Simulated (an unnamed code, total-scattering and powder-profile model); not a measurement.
**Local structure from G(r)**

The sample is crystalline CdSiAsP. Simulated PDF in the usual small-box form: Gaussian pair peaks weighted by bi bj/⟨b⟩² (atomic numbers for X-rays), the baseline −4πρ₀r, resolution damping and a Fourier cut at Qmax. Settings: X-ray weights (bi = Z), Uiso Cd 0.0025, As 0.003, P 0.0043, Si 0.0039 Å², Qmax 25 Å⁻¹, Qdamp 0.04 Å⁻¹, Qbroad 0.02 Å⁻¹, δ₂ 1 Å², r up to 10.0 Å.

```csv
r (Å),G (Å⁻²)
0.90,-0.55
1.00,-0.54
1.20,-0.72
1.30,-0.65
1.40,-0.85
1.60,-0.88
1.70,-1.02
1.80,-0.89
2.00,-1.02
2.10,-1.10
2.20,-0.72
2.40,-0.23
2.50,0.96
2.60,4.27
2.70,2.17
2.90,-1.59
3.00,-1.55
3.10,-1.88
3.30,-1.87
3.40,-1.95
3.50,-1.73
3.70,0.42
3.80,3.40
3.90,1.97
4.10,3.74
4.20,0.77
4.30,-0.22
4.50,2.75
4.60,2.11
4.70,-0.15
4.90,0.99
5.00,-1.10
5.10,-2.44
5.30,-2.01
5.40,-1.36
5.50,-2.61
5.60,-2.88
5.80,0.83
5.90,0.58
6.00,0.11
6.20,1.20
6.30,-1.95
6.40,-2.03
6.60,-1.73
6.70,3.72
6.80,3.85
7.00,4.62
7.10,3.38
7.20,-1.10
7.40,-1.11
7.50,-0.71
7.60,-0.10
7.80,-1.38
7.90,-0.36
8.00,-1.19
8.20,3.41
8.30,2.73
8.40,1.82
8.50,0.05
8.70,-0.27
8.80,-1.50
8.90,-2.98
9.10,0.40
9.20,1.32
9.30,-0.95
9.50,-0.62
9.60,-1.87
9.70,-2.56
9.90,-2.46
10.00,-2.03
```

Q: Which pairs make the first peaks, at what distances and how many?

| maximum (Å) | G (Å⁻²) | heaviest pairs near it |
| --- | --- | --- |
| 2.31 | 0.6 | As–Si 2.353 Å, 2 per As on average; P–Si 2.267 Å, 2 per P on average |
| 2.62 | 4.4 | Cd–As 2.630 Å, 2 per Cd on average; Cd–P 2.586 Å, 2 per Cd on average |
| 3.81 | 3.4 | Cd–Cd 3.823 Å, 2 per Cd on average; Cd–Si 3.877 Å, 2 per Cd on average; As–As 3.805 Å, 2 per As on average |
| 4.09 | 3.8 | Cd–Si 4.022 to 4.102 Å, 6 per Cd on average; Cd–Cd 4.077 Å, 2 per Cd on average; As–P 4.108 to 4.181 Å, 4 per As on average |

Weights bi bj/⟨b⟩² an atom pair: Cd–Cd 3.05, Cd–As 2.09, Cd–P 0.95, Cd–Si 0.89, As–As 1.44, As–P 0.65, As–Si 0.61, P–P 0.30, P–Si 0.28, Si–Si 0.26.

Some elements scatter nearly alike (P and Si), so their split among the neighbours comes from the model, not from G(r).

Below the shortest distance G follows −4πρ₀r with ρ₀ = 0.0444 Å⁻³, a slope of -0.558 Å⁻³. The cut at Qmax adds ripples of period 2π/Qmax = 0.25 Å.

The structure:

Space group I2_12_12_1 (no. 24), a = 5.7626 Å, b = 5.8394 Å, c = 10.7145 Å.

| site | atom | x | y | z |
| --- | --- | --- | --- | --- |
| 4c | Cd | 1/2 | 3/4 | 0.8828 |
| 4a | As | 0.7883 | 0 | 3/4 |
| 4b | P | 1/4 | 0.0484 | 0 |
| 4c | Si | 0 | 1/4 | 0.8791 |

A made-up structure: cell and coordinates come from a r2SCAN relaxation of a made-up starting structure.

Cost of the run (unnamed code, cell relaxation, r2SCAN, CdSiAsP, 8 atoms, k-mesh 7×7×7, cutoff 500 eV): 88 s of wall time on 4 threads of Intel Xeon Platinum 8581C at 2.30GHz (Emerald Rapids), shared host.

[Logs are printed without paths, hosts, clocks, repeated set-up lines and the standing remarks that a program may print on its own settings, such as how far it seeks lower states.]

[A formula made up here can match a known compound.]
